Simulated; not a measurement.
# Simulated STM of Cu(111)-(√3×√3)R30°-C, hcp site, part 2 of 2

Aim: Tersoff-Hamann images and vacuum spectra of Cu(111)-(√3×√3)R30°-C, hcp site.

Plane-wave DFT, PBE, built-in PAW (the session's first sound run).

So far, work function, upper face (eV): step 2 (relaxation) 5.49; step 3 (band densities for the images) 5.50.

## 4. Another functional: hamiltonian.xc = "rpbe"

This step: plane-wave DFT, RPBE, built-in PAW; Tersoff-Hamann images, but for the change named below.

The geometry is kept and the functional is RPBE; other changes against the main runs: but for the change named below files.

input.yaml reads:

```yaml
crystal:
  lattice:
    - [4.4213289857, 0.0, 0.0]
    - [2.2106644929, 3.8289832201, 0.0]
    - [0.0, 0.0, 24.7782981627]
  atoms:
    - { symbol: Cu, position: [-1.7e-09, 0.0, 0.3430421228] }
    - { symbol: Cu, position: [0.333333335, 0.3333333317, 0.3430421228] }
    - { symbol: Cu, position: [0.6666666667, 0.6666666683, 0.3430421228] }
    - { symbol: Cu, position: [0.0, 0.6666666667, 0.4271574425] }
    - { symbol: Cu, position: [0.3333333333, 0.0, 0.4271574425] }
    - { symbol: Cu, position: [0.6666666667, 0.3333333333, 0.4271574425] }
    - { symbol: Cu, position: [0.0, 0.3333333333, 0.5108316745] }
    - { symbol: Cu, position: [0.3333333333, 0.6666666667, 0.5108316745] }
    - { symbol: Cu, position: [0.6666666667, 0.0, 0.513543334] }
    - { symbol: Cu, position: [0.0424858606, 0.0, 0.5991290306] }
    - { symbol: Cu, position: [0.2908474727, 0.3758191939, 0.5991290306] }
    - { symbol: Cu, position: [0.6666666667, 0.6241808061, 0.5991290306] }
    - { symbol: C, position: [0.6666666667, 1.0, 0.6291740732] }
kpoints:
  mp_grid: { grid: [18, 18, 1] }
hamiltonian:
  xc: rpbe
scf:
  occupations: { method: fermi_dirac, width: 0.05 }
  convergence: { dr2_threshold: 1.0e-09 }
  n_extra_bands: 26
efield:
  axis: 3
  dipole_correction: true
  ramp_position: 0.97
  ramp_width: 0.06
output:
  band_densities: [{ e_range: [-0.5, 0] }, { e_range: [0, 0.5] }]
  write_potential: true
  write_density: true
  volumetric_format: npy
```

Command:

```console
dft run input.yaml --threads 4 --pin off --max-ram 12288MiB --backend cpu --events-out ev --progress --plain --runs-dir out
```

Wall time 2.1 min (4 threads of Arm Neoverse V1, shared host); peak memory 3 GiB.

Numbers from this step:

* energy at zero smearing: -79811.1031 eV
* work function, upper face: 5.359 eV
* work function, lower face: 4.665 eV
* dipole along the normal: -0.06488 e·Å
* decay constant at -0.5 V: 1.407 Å⁻¹
* decay constant at +0.5 V: 1.272 Å⁻¹
* step between the vacuum levels: 0.6935 eV

Tip height over the top atom over a1 and a2. Constant current at the density 2.375e-05 e/Å^3, sample bias -0.5 V.

Ten even steps from '_' (2.64 Å) to '@' (3.31 Å), each cell a mean:
```
++==--::::......::--==++****##%%%%@@@@@@@@@@@@@@@@%%%%####**
++++==--::........::--==++**####%%%%@@@@@@@@@@@@@@@@%%%%##**
**++==--::..........::--==++****##%%%%%%@@@@@@@@@@%%%%%%##**
**++==--::::....__....::--==++++**####%%%%%%%%%%%%%%%%####**
**++==--::::..________..::--====++****####%%%%%%%%%%######**
++++==--::::..__________..::::--==++++****##############****
++====--::....____________....::----==++++****************++
====----::....______________....::::--======++++++++++++++==
----::::::......______________......::::------==============
::::::::................................::::::--------------
::............................................::::::::::::::
............::::::::::--------::::::::::....................
______......::::--------========--------::::........________
________....::----======++++++++++======----::::....________
________..::::--====++++************++++++====--::::..______
________..::::--==++++******##########****++++==----::....__
________..::::--==++****######%%%%%%########**++++==--::::..
....____....::--==++****####%%%%%%%%%%%%%%%%####**++====--::
::..........::--==++****##%%%%%%@@@@@@@@@@%%%%####**++++==--
--::........::--==++++**##%%%%@@@@@@@@@@@@@@@@%%%%##****++==
==--::......::::--==++**####%%%%@@@@@@@@@@@@@@@@%%%%##****++
====--::......::--==++++**##%%%%@@@@@@@@@@@@@@@@@@%%%%##**++
```
Columns: a1 from 0 to 0.967; rows upwards: a2 from 0 to 0.967.

Tip height over the top atom over a1 and a2. Constant current at the density 1.233e-05 e/Å^3, sample bias +0.5 V.

Ten even steps from '_' (2.67 Å) to '@' (3.29 Å), each cell a mean:
```
++==----::......::--==++++**##%%%%@@@@@@@@@@@@@@@@%%%%####**
++++==--::::......::--==++****##%%%%@@@@@@@@@@@@@@@@%%%%##**
**++==--::::........::--==++****##%%%%%%@@@@@@@@@@%%%%%%##**
**++==--::::....__....::--==++++**####%%%%%%%%%%%%%%%%####**
++++==--::::..________..::--====++****####%%%%%%%%%%######**
++====--::....__________..::::--==++++****############******
====----::....____________....::----==++++**************++++
==----::::....______________....::::--======++++++++++++++==
----::::::......______________....::::::----==============--
::::::::..................__..........::::::::------------::
::........................................::::::::::::::::::
............::::::::--------::::::::::::....................
______....::::::------========--------::::::........________
______....::::----======++++++++++======----::::....________
________..::::--====++++++**********++++++==----::::..______
________..::::--==++++******########******++++==----::....__
________....::--==++++**########%%%%######****++++==--::::..
....____....::--==++****####%%%%%%%%%%%%%%####****++====--::
::..........::--==++****##%%%%%%@@@@@@@@%%%%%%####**++++==--
--::::......::----==++**##%%%%@@@@@@@@@@@@@@@@%%%%##****++==
==--::::....::::--==++**####%%%%@@@@@@@@@@@@@@@@%%%%##****++
++==--::::....::----==++**##%%%%@@@@@@@@@@@@@@@@@@%%%%##**++
```
Columns: a1 from 0 to 0.967; rows upwards: a2 from 0 to 0.967.

The work function comes to 5.36 eV, -0.14 eV from the first level.

## 5. Another functional: hamiltonian.xc = "r2scan"

This step: plane-wave DFT, r2SCAN, built-in PAW; Tersoff-Hamann images, but for the change named below.

The geometry is kept and the functional is r2SCAN; other changes against the main runs: but for the change named below files and cutoff 420 → 500.

Edit input.yaml of step 4 so:

```diff
@@ -22,3 +22,3 @@
 hamiltonian:
-  xc: rpbe
+  xc: r2scan
 scf:
```

It took 5.1 min on 4 threads; peak memory 4.4 GiB.

This step gave:

| Property | Result |
| --- | --- |
| energy at zero smearing | -79820.2830 eV |
| work function, upper face | 5.599 eV |
| work function, lower face | 4.868 eV |
| dipole along the normal | -0.06835 e·Å |
| decay constant at -0.5 V | 1.448 Å⁻¹ |
| decay constant at +0.5 V | 1.328 Å⁻¹ |
| step between the vacuum levels | 0.7305 eV |

Tip height over the top atom over a1 and a2. Constant current at the density 1.842e-05 e/Å^3, sample bias -0.5 V.

Values in Å, 12 rows by 16 columns, each cell a mean:
```
3.02 2.92 2.82 2.77 2.79 2.86 2.97 3.07 3.17 3.23 3.27 3.28 3.28 3.25 3.19 3.12
3.04 2.94 2.84 2.77 2.74 2.78 2.87 2.98 3.08 3.16 3.21 3.24 3.25 3.23 3.19 3.13
3.02 2.94 2.85 2.76 2.71 2.70 2.75 2.84 2.94 3.03 3.10 3.14 3.16 3.16 3.14 3.09
2.98 2.91 2.83 2.76 2.70 2.67 2.69 2.74 2.83 2.91 2.98 3.03 3.06 3.07 3.06 3.03
2.89 2.84 2.80 2.76 2.72 2.70 2.70 2.71 2.74 2.78 2.83 2.88 2.91 2.93 2.93 2.92
2.80 2.79 2.77 2.77 2.77 2.77 2.77 2.77 2.76 2.77 2.77 2.79 2.80 2.82 2.82 2.82
2.71 2.73 2.76 2.80 2.84 2.87 2.90 2.91 2.90 2.87 2.84 2.80 2.77 2.74 2.72 2.71
2.67 2.70 2.75 2.82 2.89 2.95 2.99 3.02 3.02 3.00 2.96 2.91 2.85 2.78 2.73 2.69
2.70 2.69 2.75 2.83 2.92 3.01 3.07 3.12 3.14 3.14 3.12 3.07 3.00 2.92 2.84 2.75
2.76 2.72 2.75 2.82 2.92 3.02 3.10 3.17 3.21 3.22 3.21 3.18 3.12 3.05 2.96 2.86
2.87 2.79 2.76 2.80 2.89 3.00 3.10 3.18 3.24 3.27 3.28 3.26 3.22 3.16 3.08 2.99
2.95 2.85 2.79 2.78 2.85 2.95 3.06 3.15 3.23 3.27 3.29 3.29 3.27 3.22 3.15 3.07
```
Columns: a1 from 0 to 0.944; rows upwards: a2 from 0 to 0.944.

Tip height over the top atom over a1 and a2. Constant current at the density 7.641e-06 e/Å^3, sample bias +0.5 V.

Ten even steps from '_' (2.73 Å) to '@' (3.26 Å):
```
++==::....::--++**##%%@@@@@@@@%%%%**
++==--::....::==++##%%%%@@@@@@%%%%##
++==--::......::==++##%%%%%%%%%%####
++==--..______..--==++**##%%%%####**
++==::..________..--==++****####****
==--::..__________::--==++++++++++++
----::....________..::::--==========
::::::......______......::::------::
..........::::..............::::....
__......::::------::::::::......____
____..::::--==========----::....____
______::--==++++++++++++==--::..____
______..--==++****####****++==::..__
______..--==++**##%%%%####**++==--..
::......::==++##%%%%%%%%%%####++==--
--::....::==++##%%%%@@@@@@%%%%##++==
==::....::--++**##%%@@@@@@@@%%%%**++
++--::..::--==**##%%@@@@@@@@@@%%##**
```
Columns: a1 from 0 to 0.944; rows upwards: a2 from 0 to 0.944.

The work function comes to 5.60 eV, +0.10 eV from the first level.

## 6. The same run with other settings

This step: plane-wave DFT, PBE, built-in PAW; Tersoff-Hamann images.

A run with a changed input: it repeats the earlier run that gave the images with kpoints.mp_grid.grid from [18, 18, 1] to [4, 4, 1]; its output block differs too.

Edit input.yaml of step 5 so:

```diff
@@ -20,5 +20,5 @@
 kpoints:
-  mp_grid: { grid: [18, 18, 1] }
+  mp_grid: { grid: [4, 4, 1] }
 hamiltonian:
-  xc: r2scan
+  xc: pbe
 scf:
```

Run time: 16 s. Hardware: 4 threads; peak memory 1.2 GiB; 47 s of CPU time.

```
                                    quantity  this run  earlier run  difference
              work function, upper face (eV)     5.607        5.503        0.10
              work function, lower face (eV)     4.761        4.835      -0.074
               dipole along the normal (e·Å)  -0.07908     -0.06251      -0.017
              decay constant at -0.5 V (Å⁻¹)     1.428        1.423      0.0050
corrugation at -0.5 V, setpoint from 3 Å (Å)    0.4168       0.6732       -0.26
              decay constant at +0.5 V (Å⁻¹)     1.247        1.296      -0.049
corrugation at +0.5 V, setpoint from 3 Å (Å)    0.8287       0.5910        0.24
```

What moves beyond 0.01 in its unit (for the dipole 0.5 % and 5e-5 e·Å, for corrugations under 0.1 Å a tenth of their size): dipole along the normal (-0.0166 e·Å), corrugation at -0.5 V, setpoint from 3 Å (-0.256 Å), corrugation at +0.5 V, setpoint from 3 Å (+0.238 Å), work function, upper face (+0.103 eV) and work function, lower face (-0.0736 eV), among others.

The change shows in the results, which are not taken further.

## 7. Varying the input

An input spoilt on purpose, to show how the run answers: it repeats the earlier run that gave the images with kpoints.mp_grid from mp_grid to mp_grids, and scf.max_iter set to 60; its output block differs too.

Edit input.yaml of step 6 so:

```diff
@@ -20,3 +20,3 @@
 kpoints:
-  mp_grid: { grid: [4, 4, 1] }
+  mp_grids: { grid: [18, 18, 1] }
 hamiltonian:
@@ -27,2 +27,3 @@
   n_extra_bands: 26
+  max_iter: 60
 efield:
```

Wall time 0.02 s (4 threads); peak memory 0.02 GiB.

The program refused the input before any cycle.

The program's message: “Error: YAML parse error: error: line 21 column 3: unknown field `mp_grids`, expected one of mp_grid, list, band_path, initial_grid, further_shifts”

A key was misspelt on purpose.

## 8. What came out

```yaml
work_function: 5.50 eV
filled_states_sample_bias_minus_0p1_v_setpoint_the_mean_density_at_3_a: corrugation 0.83 Å, highest over C
filled_states_sample_bias_minus_0p1_v_setpoint_the_mean_density_at_5_a: corrugation 0.58 Å, highest over C
filled_states_sample_bias_minus_0p5_v_setpoint_the_mean_density_at_3_a: corrugation 0.67 Å, highest over C
filled_states_sample_bias_minus_0p5_v_setpoint_the_mean_density_at_5_a: corrugation 0.37 Å, highest over C
filled_states_sample_bias_minus_1_v_setpoint_the_mean_density_at_3_a: corrugation 0.56 Å, highest over C
filled_states_sample_bias_minus_1_v_setpoint_the_mean_density_at_5_a: corrugation 0.30 Å, highest over C
empty_states_sample_bias_plus_0p1_v_setpoint_the_mean_density_at_3_a: corrugation 0.47 Å, highest over C
empty_states_sample_bias_plus_0p1_v_setpoint_the_mean_density_at_5_a: corrugation 0.13 Å, highest over C
empty_states_sample_bias_plus_0p5_v_setpoint_the_mean_density_at_3_a: corrugation 0.59 Å, highest over C
empty_states_sample_bias_plus_0p5_v_setpoint_the_mean_density_at_5_a: corrugation 0.23 Å, highest over C
empty_states_sample_bias_plus_1_v_setpoint_the_mean_density_at_3_a: corrugation 0.66 Å, highest over C
empty_states_sample_bias_plus_1_v_setpoint_the_mean_density_at_5_a: corrugation 0.34 Å, highest over C
```

What this shows: The bright spots lie over C in the filled states and over C in the empty states, with corrugations from 0.13 to 0.83 Å. Between 3 and 5 Å the density falls as exp(−2κz) with κ from 1.26 to 1.46 Å⁻¹, so the current drops by a factor of 12 to 18 per ångström. Windows of 0.1 eV or less hold few states of the mesh, so their images are sensitive to sampling. The Tersoff-Hamann model takes an s-wave tip and leaves out forces between tip and sample. The in-plane cell was held at the value typed in, not relaxed.

[Logs are printed without paths, hosts, clocks, repeated set-up lines and the standing remarks that a program may print on its own settings, such as how far it seeks lower states.]

[Hosts, paths, dates, database ids (printed as entryN), source tags and the programs' standing remarks are cut or masked in the printed files.]
